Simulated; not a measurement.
**Simulated STM of Ni(110)-(1x2) missing row**

Aim: Tersoff-Hamann images and vacuum spectra of Ni(110)-(1x2) missing row.

Calculated with an electronic-structure code; plane-wave DFT, PBE-D3(BJ), built-in PAW, in the first sound run; inputs show where later runs differ.

## Step 1: Set-up

The cell holds 9 atoms: 9 Ni. Its edges and angles: a = 7.040 Å, b = 2.489 Å, c = 21.978 Å, α = 90.0°, β = 90.0°, γ = 90.0°. Vacuum lies along c.

## Step 2: Relaxing the slab

The structure is relaxed first, because levels and dipoles at a surface follow the positions of the outer atoms.

Contents of input.yaml:

```yaml
crystal:
  lattice:
    - [7.04, 0.0, 0.0]
    - [0.0, 2.4890158698, 0.0]
    - [0.0, 0.0, 21.9780317396]
  atoms:
    - { symbol: Ni, position: [0.0, 0.0, 0.3867498282], spin: 0.7 }
    - { symbol: Ni, position: [0.5, 0.0, 0.3867498282], spin: 0.7 }
    - { symbol: Ni, position: [0.25, 0.5, 0.4433749141], spin: 0.7 }
    - { symbol: Ni, position: [0.75, 0.5, 0.4433749141], spin: 0.7 }
    - { symbol: Ni, position: [0.0, 0.0, 0.5], spin: 0.7 }
    - { symbol: Ni, position: [0.5, 0.0, 0.5], spin: 0.7 }
    - { symbol: Ni, position: [0.25, 0.5, 0.5566250859], spin: 0.7 }
    - { symbol: Ni, position: [0.75, 0.5, 0.5566250859], spin: 0.7 }
    - { symbol: Ni, position: [0.0, 0.0, 0.6132501718], spin: 0.7 }
magnetization:
  spin_polarized: true
kpoints:
  mp_grid: { grid: [4, 11, 1] }
hamiltonian:
  xc: pbe
  dispersion: d3bj
scf:
  occupations: { method: fermi_dirac, width: 0.1 }
  convergence: { dr2_threshold: 1.0e-08 }
efield:
  axis: 3
  dipole_correction: true
  ramp_position: 0.97
  ramp_width: 0.06
relax:
  f_tol: 0.015
  max_steps: 90
  constraints: [{ sites: [0, 1, 2, 3] }]
output:
  write_potential: true
  write_density: true
  volumetric_format: npy
```

Run with:

```sh
> dft run input.yaml --threads 4 --pin off --max-ram 6144MiB --backend cpu --events-out ev --progress --plain --runs-dir out
```

Numbers of over 12 decimals in the logs are rounded to 6 here.

Output:

```text
Engine: dft, aarch64-unknown-linux-gnu
Pseudopotentials: kind: paw
Pseudopotential: Ni, paw, valence charge 18, recommended cutoff 420 eV (normal), Ni.paw
Functional definition: PBE
  parameter kappa = 0.804
  parameter beta = 0.066725
  exchange = pbe_x(kappa = kappa, mu = beta*pi^2/3)
  correlation = pbe_c(beta = beta)
Crystal: 9 atoms, lattice volume = 385.114 Å³
Basis set: ecut = 420 eV, 7555 PW (Γ), exchange–correlation on 96×36×300 points (8 copies of the dense FFT grid, shifted against one another)
Bands: 101, of which v1, the nominal top of the filled ones, is band 81 counted from 1 (80 counted from 0)
Symmetry: 4 space group operations
k-points: 18 of 44
Non-local potential: Ni, projectors of the file, l = 0: 3, l = 1: 2, l = 2: 3, l = 3: 1
PAW form: soft (Blöchl's): semilocal exchange-correlation on the pseudo side does not see the compensation charge
PAW one-centre angular grid: Ni, 590 points (default); XC on 64 Gauss nodes
Initial density: superposition of atomic densities (neutral atoms: chi_scale 0, normalization atom)
Starting moments: Σ|m| = 6.3 μB on 9 of 9 sites
Initial wavefunctions: pseudopotential atomic-orbital guess
Functional: x = pbe(κ = 0.804, μ = 0.219515), c = pbe(β = 0.066725)
SCF iter   1: F=—  HF=-52546.157266 eV  |F-HF|=—  |Δ(HF+E_count)|=         —  Δρ=1.97e-2 (↑1.63e-2 ↓1.97e-2)  dr2=9.25e0  dr2_m=6.13e-1  M=6.806 μB ∫|m|=7.102 μB  β_m=1.00  ethr=3.10e-3  p=0.000 e·Å  D=1.05e-7 V/Å  ΔV_dip=-0.00 eV  dr2_dipole=4.00e-3  V_vac-E_F(+/−)=7.02/7.02 eV  ⟨swp⟩=12.3  Hψ=20097  notcnv=0  defer=116
Mixer restart at iter 1: flushing history
efield: sawtooth ramp at fractional position 0.9700 (set: `efield.ramp_position`, or a place that a band, a saddle search or an elastic batch's reference lends), width 0.0600; the density the first Hamiltonian is built on has a dipole p = 0.000 e·Å; the dipole correction subtracts the counter field D = 1.05e-7 V/Å, which shifts the + side's vacuum level by -0.00 eV against the − side's; the planar-averaged density in the ramp window peaks in size at 8.1e-6 e/Å³
preconditioner: auto → LDOS  [metal: Δε(μ)=0.002 eV  Ē_g=6.513 eV  σ=0.100 eV  W_gap=0.01  n_scr=68 (ndim 8)  ℏωp=18.0 eV  f_vac=0.656  D(μ)=20.98/eV (n_scr^D=204)]
spin=Collinear: LDOS preconditioning applied to the charge; magnetization (m = ρ↑ − ρ↓) channel mixes plain (no charge-response kernel on spin).
SCF iter   2: F=—  HF=-52547.898623 eV  |F-HF|=—  |Δ(HF+E_count)|=    1.74e0  Δρ=1.25e-2 (↑1.25e-2 ↓9.97e-3)  dr2=2.47e0  dr2_m=1.79e-2  M=6.747 μB ∫|m|=7.359 μB  β_m=0.35  ethr=3.10e-3  p=-0.007 e·Å  D=-3.38e-3 V/Å  ΔV_dip=0.07 eV  dr2_dipole=3.61e-3  V_vac-E_F(+/−)=6.11/6.04 eV  ⟨swp⟩=2.8  Hψ=6223  notcnv=0  defer=220
density mixer auto → msr1: a metal under ldos (density of states about μ 3.84 of a free-electron gas's, 68 screened modes)
SCF iter   3: F=—  HF=-52551.851605 eV  |F-HF|=—  |Δ(HF+E_count)|=    3.95e0  Δρ=4.40e-3 (↑3.13e-3 ↓4.40e-3)  dr2=3.11e-1  dr2_m=5.24e-3  M=6.772 μB ∫|m|=7.510 μB  β_m=0.44  ethr=1.53e-3  p=-0.013 e·Å  D=-6.00e-3 V/Å  ΔV_dip=0.13 eV  dr2_dipole=6.29e-4  V_vac-E_F(+/−)=5.46/5.33 eV  ⟨swp⟩=3.2  Hψ=5933  notcnv=0  defer=217
SCF iter   4: F=—  HF=-52554.173096 eV  |F-HF|=—  |Δ(HF+E_count)|=    2.32e0  Δρ=6.61e-3 (↑3.52e-3 ↓6.61e-3)  dr2=2.63e-1  dr2_m=1.40e-2  M=6.655 μB ∫|m|=7.494 μB  β_m=0.72  ethr=1.92e-4  p=-0.016 e·Å  D=-7.52e-3 V/Å  ΔV_dip=0.17 eV  dr2_dipole=3.76e-5  V_vac-E_F(+/−)=5.04/4.88 eV  ⟨swp⟩=2.5  Hψ=6089  notcnv=0  defer=210
SCF iter   5: F=—  HF=-52555.137921 eV  |F-HF|=—  |Δ(HF+E_count)|=         —  Δρ=4.81e-3 (↑2.37e-3 ↓4.81e-3)  dr2=9.99e-2  dr2_m=1.70e-2  M=6.423 μB ∫|m|=7.293 μB  β_m=0.72  ethr=1.62e-4  p=-0.014 e·Å  D=-6.36e-3 V/Å  ΔV_dip=0.14 eV  dr2_dipole=3.34e-4  V_vac-E_F(+/−)=4.76/4.62 eV  ⟨swp⟩=2.7  Hψ=6899  notcnv=0  defer=214
SCF iter   6: F=—  HF=-52555.143600 eV  |F-HF|=—  |Δ(HF+E_count)|=   5.68e-3  Δρ=4.03e-3 (↑1.42e-3 ↓4.03e-3)  dr2=6.47e-2  dr2_m=7.61e-3  M=6.327 μB ∫|m|=7.183 μB  β_m=0.62  ethr=6.16e-5  p=-0.016 e·Å  D=-7.53e-3 V/Å  ΔV_dip=0.17 eV  dr2_dipole=4.62e-5  V_vac-E_F(+/−)=4.74/4.58 eV  ⟨swp⟩=2.0  Hψ=6567  notcnv=0  defer=248
SCF iter   7: F=—  HF=-52555.129384 eV  |F-HF|=—  |Δ(HF+E_count)|=   1.42e-2  Δρ=9.51e-4 (↑7.87e-4 ↓9.51e-4)  dr2=6.15e-3  dr2_m=4.84e-4  M=6.368 μB ∫|m|=7.224 μB  β_m=0.64  ethr=4.00e-5  p=-0.015 e·Å  D=-6.97e-3 V/Å  ΔV_dip=0.15 eV  dr2_dipole=1.11e-5  V_vac-E_F(+/−)=4.70/4.54 eV  ⟨swp⟩=2.0  Hψ=5886  notcnv=0  defer=234
SCF iter   8: F=—  HF=-52555.128968 eV  |F-HF|=—  |Δ(HF+E_count)|=   4.16e-4  Δρ=4.54e-4 (↑2.50e-4 ↓4.54e-4)  dr2=1.07e-3  dr2_m=1.47e-4  M=6.357 μB ∫|m|=7.208 μB  β_m=0.61  ethr=3.80e-6  p=-0.016 e·Å  D=-7.38e-3 V/Å  ΔV_dip=0.16 eV  dr2_dipole=1.89e-7  V_vac-E_F(+/−)=4.68/4.52 eV  ⟨swp⟩=2.7  Hψ=7122  notcnv=0  defer=245
SCF iter   9: F=—  HF=-52555.128863 eV  |F-HF|=—  |Δ(HF+E_count)|=   1.05e-4  Δρ=2.44e-4 (↑1.19e-4 ↓2.44e-4)  dr2=2.10e-4  dr2_m=6.68e-5  M=6.354 μB ∫|m|=7.208 μB  β_m=0.61  ethr=6.63e-7  p=-0.015 e·Å  D=-7.25e-3 V/Å  ΔV_dip=0.16 eV  dr2_dipole=5.86e-6  V_vac-E_F(+/−)=4.66/4.51 eV  ⟨swp⟩=2.2  Hψ=6111  notcnv=0  defer=245
SCF iter  10: F=—  HF=-52555.128828 eV  |F-HF|=—  |Δ(HF+E_count)|=   3.50e-5  Δρ=7.68e-5 (↑6.71e-5 ↓7.68e-5)  dr2=3.80e-5  dr2_m=5.10e-6  M=6.354 μB ∫|m|=7.210 μB  β_m=0.54  ethr=1.29e-7  p=-0.016 e·Å  D=-7.44e-3 V/Å  ΔV_dip=0.16 eV  dr2_dipole=4.13e-7  V_vac-E_F(+/−)=4.66/4.49 eV  ⟨swp⟩=2.4  Hψ=6910  notcnv=0  defer=245
SCF iter  11: F=—  HF=-52555.128840 eV  |F-HF|=—  |Δ(HF+E_count)|=   1.15e-5  Δρ=4.34e-5 (↑2.94e-5 ↓4.34e-5)  dr2=9.52e-6  dr2_m=1.11e-6  M=6.355 μB ∫|m|=7.210 μB  β_m=0.47  ethr=2.35e-8  p=-0.016 e·Å  D=-7.40e-3 V/Å  ΔV_dip=0.16 eV  dr2_dipole=2.72e-8  V_vac-E_F(+/−)=4.66/4.49 eV  ⟨swp⟩=2.6  Hψ=7058  notcnv=0  defer=245
SCF iter  12: F=—  HF=-52555.128841 eV  |F-HF|=—  |Δ(HF+E_count)|=   1.41e-6  Δρ=1.36e-5 (↑8.15e-6 ↓1.36e-5)  dr2=5.67e-7  dr2_m=2.28e-7  M=6.355 μB ∫|m|=7.211 μB  β_m=0.66  ethr=5.88e-9  p=-0.016 e·Å  D=-7.43e-3 V/Å  ΔV_dip=0.16 eV  dr2_dipole=2.31e-9  V_vac-E_F(+/−)=4.66/4.49 eV  ⟨swp⟩=2.0  Hψ=5286  notcnv=0  defer=245
SCF iter  13: F=—  HF=-52555.128843 eV  |F-HF|=—  |Δ(HF+E_count)|=   2.01e-6  Δρ=9.48e-6 (↑4.71e-6 ↓9.48e-6)  dr2=2.67e-7  dr2_m=9.24e-8  M=6.356 μB ∫|m|=7.211 μB  β_m=0.70  ethr=3.50e-10  p=-0.016 e·Å  D=-7.44e-3 V/Å  ΔV_dip=0.16 eV  dr2_dipole=2.63e-9  V_vac-E_F(+/−)=4.66/4.49 eV  ⟨swp⟩=2.3  Hψ=6100  notcnv=0  defer=245
[...]
SCF iter   5: F=—  HF=-52555.206351 eV  |F-HF|=—  |Δ(HF+E_count)|=   2.39e-5  Δρ=3.37e-5 (↑3.37e-5 ↓3.00e-5)  dr2=1.71e-6  dr2_m=3.17e-6  M=6.307 μB ∫|m|=7.145 μB  β_m=0.71  ethr=2.03e-8  p=-0.021 e·Å  D=-9.70e-3 V/Å  ΔV_dip=0.21 eV  dr2_dipole=3.45e-8  V_vac-E_F(+/−)=4.69/4.48 eV  ⟨swp⟩=2.0  Hψ=6058  notcnv=0  defer=250
SCF iter   6: F=—  HF=-52555.206357 eV  |F-HF|=—  |Δ(HF+E_count)|=   6.11e-6  Δρ=2.23e-5 (↑1.49e-5 ↓2.23e-5)  dr2=4.50e-6  dr2_m=4.70e-7  M=6.308 μB ∫|m|=7.146 μB  β_m=0.66  ethr=1.06e-9  p=-0.021 e·Å  D=-9.69e-3 V/Å  ΔV_dip=0.21 eV  dr2_dipole=5.86e-7  V_vac-E_F(+/−)=4.69/4.48 eV  ⟨swp⟩=3.2  Hψ=7606  notcnv=0  defer=250
SCF iter   7: F=—  HF=-52555.206356 eV  |F-HF|=—  |Δ(HF+E_count)|=   3.25e-7  Δρ=1.07e-5 (↑1.07e-5 ↓7.07e-6)  dr2=6.44e-7  dr2_m=5.86e-8  M=6.308 μB ∫|m|=7.146 μB  β_m=0.61  ethr=1.06e-9  p=-0.021 e·Å  D=-9.68e-3 V/Å  ΔV_dip=0.21 eV  dr2_dipole=2.87e-8  V_vac-E_F(+/−)=4.69/4.48 eV  ⟨swp⟩=2.0  Hψ=6318  notcnv=0  defer=250
SCF iter   8: F=—  HF=-52555.206357 eV  |F-HF|=—  |Δ(HF+E_count)|=   4.66e-8  Δρ=5.31e-6 (↑2.99e-6 ↓5.31e-6)  dr2=1.45e-7  dr2_m=2.00e-8  M=6.309 μB ∫|m|=7.146 μB  β_m=0.56  ethr=3.98e-10  p=-0.021 e·Å  D=-9.69e-3 V/Å  ΔV_dip=0.21 eV  dr2_dipole=6.14e-9  V_vac-E_F(+/−)=4.69/4.48 eV  ⟨swp⟩=2.8  Hψ=6971  notcnv=0  defer=250
SCF iter   9: F=—  HF=-52555.206357 eV  |F-HF|=—  |Δ(HF+E_count)|=   1.14e-7  Δρ=2.14e-6 (↑1.45e-6 ↓2.14e-6)  dr2=3.45e-8  dr2_m=8.46e-9  M=6.309 μB ∫|m|=7.147 μB  β_m=0.67  ethr=8.94e-11  p=-0.021 e·Å  D=-9.68e-3 V/Å  ΔV_dip=0.21 eV  dr2_dipole=9.43e-9  V_vac-E_F(+/−)=4.69/4.48 eV  ⟨swp⟩=2.2  Hψ=5413  notcnv=0  defer=250
SCF iter  10: F=—  HF=-52555.206357 eV  |F-HF|=—  |Δ(HF+E_count)|=   5.48e-8  Δρ=1.39e-6 (↑7.28e-7 ↓1.39e-6)  dr2=1.16e-8  dr2_m=1.18e-9  M=6.309 μB ∫|m|=7.147 μB  β_m=0.59  ethr=2.13e-11  p=-0.021 e·Å  D=-9.68e-3 V/Å  ΔV_dip=0.21 eV  dr2_dipole=1.41e-9  V_vac-E_F(+/−)=4.69/4.48 eV  ⟨swp⟩=2.0  Hψ=5173  notcnv=0  defer=250
SCF iter  11: F=—  HF=-52555.206357 eV  |F-HF|=—  |Δ(HF+E_count)|=   3.61e-9  Δρ=5.52e-7 (↑5.40e-7 ↓5.52e-7)  dr2=2.64e-9  dr2_m=1.82e-10  M=6.309 μB ∫|m|=7.147 μB  β_m=0.51  ethr=7.14e-12  p=-0.021 e·Å  D=-9.68e-3 V/Å  ΔV_dip=0.21 eV  dr2_dipole=1.25e-10  V_vac-E_F(+/−)=4.69/4.48 eV  ⟨swp⟩=2.0  Hψ=6347  notcnv=0  defer=250
SCF iter  12: F=—  HF=-52555.206357 eV  |F-HF|=—  |Δ(HF+E_count)|=   2.02e-9  Δρ=1.73e-6 (↑1.84e-7 ↓1.73e-6)  dr2=2.63e-8  dr2_m=2.35e-9  M=6.309 μB ∫|m|=7.147 μB  β_m=0.52  ethr=1.63e-12  p=-0.021 e·Å  D=-9.68e-3 V/Å  ΔV_dip=0.21 eV  dr2_dipole=4.54e-9  V_vac-E_F(+/−)=4.69/4.48 eV  ⟨swp⟩=2.8  Hψ=7117  notcnv=0  defer=250
SCF iter  13: F=—  HF=-52555.206357 eV  |F-HF|=—  |Δ(HF+E_count)|=   1.34e-9  Δρ=1.16e-6 (↑1.13e-7 ↓1.16e-6)  dr2=1.40e-8  dr2_m=1.03e-9  M=6.309 μB ∫|m|=7.147 μB  β_m=0.69  ethr=1.63e-12  p=-0.021 e·Å  D=-9.68e-3 V/Å  ΔV_dip=0.21 eV  dr2_dipole=2.65e-9  V_vac-E_F(+/−)=4.69/4.48 eV  ⟨swp⟩=1.0  Hψ=3636  notcnv=0  defer=250
SCF iter  14: F=-52555.206357 eV  HF=-52555.206357 eV  |F-HF|=2.58e-9  |Δ(HF+E_count)|=  5.97e-10  Δρ=5.68e-7 (↑1.65e-7 ↓5.68e-7)  dr2=2.61e-9  dr2_m=1.60e-10  M=6.309 μB ∫|m|=7.147 μB  ethr=1.63e-12  p=-0.021 e·Å  D=-9.69e-3 V/Å  ΔV_dip=0.21 eV  dr2_dipole=2.30e-10  V_vac-E_F(+/−)=4.69/4.48 eV  ⟨swp⟩=7.0  Hψ=18890  notcnv=0
SCF 4 converged in 14 iterations: F = -52555.206357 eV  dr2 = 2.61e-9
relax step   4: F+E_penalty+E_count = -52555.20635672 eV  Δ(F+E_penalty+E_count) = -7.881e-4 eV  max|allowed force component| = 9.107e-3 eV/Å  Δτ_max = 0.0108 Å  (14 SCF iters, accepted)
NSCF: frozen V_eff on 18 k-points
the band table was solved once a step of the walk had ended and its energy, with any forces and stress, was formed, with the checks that follow a solve (18910 applications of the Hamiltonian). They found nothing against the state; the energy, forces and stress were not computed again (output.eigenvalues in the input reference)
WARN: The output density's exchange-correlation potential varies sharply where the density is thin. Do not read a vacuum level from v_tot or v_xc, or from such a field of the output density. On a cell that repeats whose density bears no net charge and no dipole along the vacuum's axis use v_es (v_loc + v_h of the components); under efield.dipole_correction with no amplitude use v_es + v_field, which holds any externa [...]
SCF converged after 14 iterations
Magnetization: 6.3087 μB (84.1543 up, 77.8457 down)
Absolute magnetization: 7.1531 μB (∫|ρ↑−ρ↓|, with the PAW one-centre terms)
Spin contamination: 0.0895 ħ² per cell (⟨S²⟩ above its minimum at these occupations)
Per-site moments (μB) at R_I (Å): [(0.779662, 1.005477), (0.794234, 1.021356), (0.687489, 1.013331), (0.687489, 1.013331), (0.766655, 0.968845), (0.668877, 1.013128), (0.732673, 1.005432), (0.732673, 1.005432), (0.756665, 0.968845)]
Free energy (F): -52555.206357 eV
Harris-Foulkes:  -52555.206357 eV  (|F-HF|=2.58e-9)
Internal energy: -52554.645026 eV  (E = F + TS)
E sigma→0 (E₀):  -52554.925691 eV
Entropy (-TS):   -0.561331 eV (-62.370 meV/atom)
Fermi energy:    1.249489 eV
Dipole field:    D = -0.009700 V/Å  (p = -0.020644 e·Å, saw-weighted, corrected)
Work function:   Φ+ = 4.6915 eV   Φ− = 4.4783 eV
Levels:          The Fermi level and band energies are counted from a zero that moves with the ramp; work functions are not
--- Per-component energies (eV) ---
  E_band       = -5263.295940
  E_kinetic    = 2532.253708
  E_local      = -309738.097711  (includes V_loc(G=0)·N_el)
  E_nonlocal   = 5742.784389
  E_hartree    = 150964.757732
  E_xc         = -752.557014
  E_vxc        = -969.419524  (∫ρ·V_xc dr)
  E_paw        = -14685.483142  (= ΣΔE_a)
  E_vpaw       = -4759.846485  (= ΣTr[D̂ρ^β])
  E_aug_tail   = 0.004752  (compensation charges beyond the density's cutoff)
  E_efield     = 0.000100  (sawtooth field / dipole correction)
  E_vefield    = -0.490538  (∫n·V_field dr)
  E_ewald      = 113384.281554
  E_disp       = -2.589394  (pairwise vdW)
  E_smearing   = -0.561331  (= −TS)
  E_closure    = 0.000000  (closes the sum)
  Σ components = -52555.206357   (vs F -52555.206357, Δ=0.00e0)
--- Forces (eV/Å), atoms counted from 1 ---
  atom   1  Ni     0.00000000     0.00000000     0.55991562
  atom   2  Ni     0.00000000     0.00000000     0.65184326
  atom   3  Ni     0.07979373     0.00000000    -0.60380355
  atom   4  Ni    -0.07979373     0.00000000    -0.60380355
  atom   5  Ni     0.00000000     0.00000000    -0.00910742
  atom   6  Ni     0.00000000     0.00000000    -0.00362508
  atom   7  Ni     0.00226622     0.00000000     0.00397993
  atom   8  Ni    -0.00226622     0.00000000     0.00397993
  atom   9  Ni     0.00000000     0.00000000     0.00064394
  max |Σ_I F_I| component: 2.31e-5 eV/Å
--- Band table (eV; the first three rows and the last of 36) ---
  k-point 0 ↑: bands = [... 77 lower, 0.4020, 0.4046, 0.5200, 0.5930, 0.6063, 0.6305, 0.6428, 0.6429, ... 16 higher]
  k-point 1 ↑: bands = [... 77 lower, 0.3372, 0.4259, 0.4630, 0.5029, 0.5534, 0.5940, 0.5975, 0.6459, ... 16 higher]
  k-point 2 ↑: bands = [... 77 lower, 0.3272, 0.3700, 0.3963, 0.4758, 0.5190, 0.6981, 0.7906, 0.9240, ... 16 higher]
  k-point 17 ↓: bands = [... 77 lower, 1.5180, 1.5583, 1.5841, 1.6413, 2.1946, 2.2455, 3.3997, 3.5948, ... 16 higher]
--- Relaxed structure (4 steps of the walk, 4 accepted, 0 SCFs on fresh bases) ---
  F+E_penalty+E_count = -52555.20635672 eV   max|allowed force component| = 9.107e-3 eV/Å
  atoms:
    - { symbol: Ni, position: [0.0, 0.0, 0.3867498282] }
    - { symbol: Ni, position: [0.500000, 0.0, 0.3867498282] }
    - { symbol: Ni, position: [0.250000, 0.500000, 0.443375] }
    - { symbol: Ni, position: [0.75, 0.500000, 0.443375] }
    - { symbol: Ni, position: [0.0, 0.0, 0.497657] }
    - { symbol: Ni, position: [0.500000, 0.0, 0.499408] }
    - { symbol: Ni, position: [0.254658, 0.500000, 0.555138] }
    - { symbol: Ni, position: [0.745342, 0.500000, 0.555138] }
    - { symbol: Ni, position: [0.0, 0.0, 0.604524] }
```

Wall time 4.3 min (4 threads of Arm Neoverse V2, shared host); peak memory 1.6 GiB; 17 min of CPU time.

The steps of the relaxation:

```
step  energy less that of the first step (eV)  largest force component (eV/Å)
   1                                   0.0000                          0.8118
   2                                  -0.0491                          0.5003
   3                                  -0.0767                          0.0895
   4                                  -0.0775                          0.0091
```

Forces are held to the 4 operations that the run works with; a distortion that breaks them can't arise in this run.

The atoms that moved most (Å):

```
atom      dx     dy      dz  length
 Ni9   0.000  0.000  -0.192   0.192
 Ni5   0.000  0.000  -0.051   0.051
 Ni8  -0.033  0.000  -0.033   0.046
 Ni7   0.033  0.000  -0.033   0.046
 Ni6   0.000  0.000  -0.013   0.013
```

Numbers from this step:

```yaml
energy_at_zero_smearing: -52554.9257 eV
total_moment: 6.309 μB
work_function_upper_face: 4.691 eV
work_function_lower_face: 4.478 eV
dipole_along_the_normal: -0.02064 e·Å
step_between_the_vacuum_levels: 0.2132 eV
```

Site moment by atom:

```
atom  site moment (μB)
 Ni1             0.780
 Ni2             0.794
 Ni3             0.687
 Ni4             0.687
 Ni5             0.767
 Ni6             0.669
 Ni7             0.733
 Ni8             0.733
 Ni9             0.757
```

The relaxation took 4 steps and lowered the energy by 0.078 eV; the largest force on the free atoms ends at 0.0091 eV/Å.

The work function of the upper face is 4.69 eV.

(Part 1 of 4 ends here.)

[Logs are printed without paths, hosts, clocks, repeated set-up lines and the standing remarks that a program may print on its own settings, such as how far it seeks lower states.]

[Hosts, paths, dates, database ids (printed as entryN), source tags and the programs' standing remarks are cut or masked in the printed files.]
